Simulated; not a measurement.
Below: the electronic bands of GaAs wire along [111], 26 atoms a period, H-terminated.

Method: DFT PBE, plane waves, PAW; bands of a perfect wire; PAW set soft_1. Run with cutoff 420 eV, 1×1×9 k-mesh, Fermi-Dirac occupations, smearing width 0.05 eV, PAW set soft 1. The program's warnings: k point list ram cut and xc potential rough in thin density.

The electronic bands at the labelled points (eV, zero at the Fermi level; v1 is the highest filled band, c1 the lowest empty one):

```tsv
point	v4	v3	v2	v1	c1	c2	c3	c4
Γ	-1.72	-1.69	-1.69	-1.31	1.33	1.52	1.95	1.95
halfway	-1.70	-1.69	-1.69	-1.57	1.46	1.59	1.67	1.68
Z	-1.85	-1.71	-1.71	-1.67	1.46	1.46	1.59	1.71
```

Question: Read off the main features.

On this path the gap is direct, 2.64 eV, with the valence top at Γ and the conduction bottom at Γ. The 394 valence electrons fill 197 bands exactly, which allows a gap.

The run (SCF, bands and DOS, PBE, Ga13As13H30, 56 atoms, k-mesh 1×1×9, cutoff 420 eV) took 50 min on 4 threads of Arm Neoverse V1, shared host.

[Logs are printed without paths, hosts, clocks, repeated set-up lines and the standing remarks that a program may print on its own settings, such as how far it seeks lower states.]

[Hosts, paths, dates, database ids (printed as entryN), source tags and the programs' standing remarks are cut or masked in the printed files.]
